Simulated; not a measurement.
Entries from a set of simulations; values are calculated unless marked as measured.

```cif
data_crte2
_symmetry_space_group_name_H-M 'P 1'
_symmetry_Int_Tables_number 1
_cell_length_a 3.6843
_cell_length_b 3.6843
_cell_length_c 21.3537
_cell_angle_alpha 90.000
_cell_angle_beta 90.000
_cell_angle_gamma 120.000
_cell_volume 251.02
loop_
_atom_site_label
_atom_site_type_symbol
_atom_site_fract_x
_atom_site_fract_y
_atom_site_fract_z
_atom_site_occupancy
Te1 Te 0.66667 0.33333 0.42147 1
Cr2 Cr 0.00000 0.00000 0.50000 1
Te3 Te 0.33333 0.66667 0.57853 1
_calc_subject '1T-CrTe2 monolayer in a perpendicular field'
_calc_method 'plane-wave DFT, r2SCAN-D4, built-in PAW (and 3 further levels or steps)'
_calc_program 'unnamed code'
_calc_settings_of_one_run 'cutoff 500 eV, 18×18×1 k-mesh, smearing width 0.02585 eV, collinear spin, 1 layers, stack 1T-CrTe2 monolayer, PAW set soft 2, starting moments -0.18 2.95 -0.18 μB'
_calc_cost '11 runs, 15 min in all on 4 threads of Arm Neoverse V1, shared host (the runs of this entry)'
_calc_notes 'The run is spin-polarised, with a total moment of 2.53 μB a cell (absolute 3.83). The program’s warnings: stability check not made and xc potential rough in thin density. Spin-orbit coupling is left out, which matters for the bands of elements this heavy.'
_calc_gap_without_field 'none'
_calc_work_function_upper_face '5.54 eV'
_calc_equivalent_conductor_thickness_atoms_held '5.97 Å'
_calc_equivalent_conductor_thickness_atoms_relaxed '5.97 Å'
```

[Logs are printed without paths, hosts, clocks, repeated set-up lines and the standing remarks that a program may print on its own settings, such as how far it seeks lower states.]

[Hosts, paths, dates, database ids (printed as entryN), source tags and the programs' standing remarks are cut or masked in the printed files.]

[Maps of the electrostatic potential energy from the program leave out the sawtooth potential of an applied field or a dipole correction, so their vacuum need not be flat; planar profiles and work functions include it.]
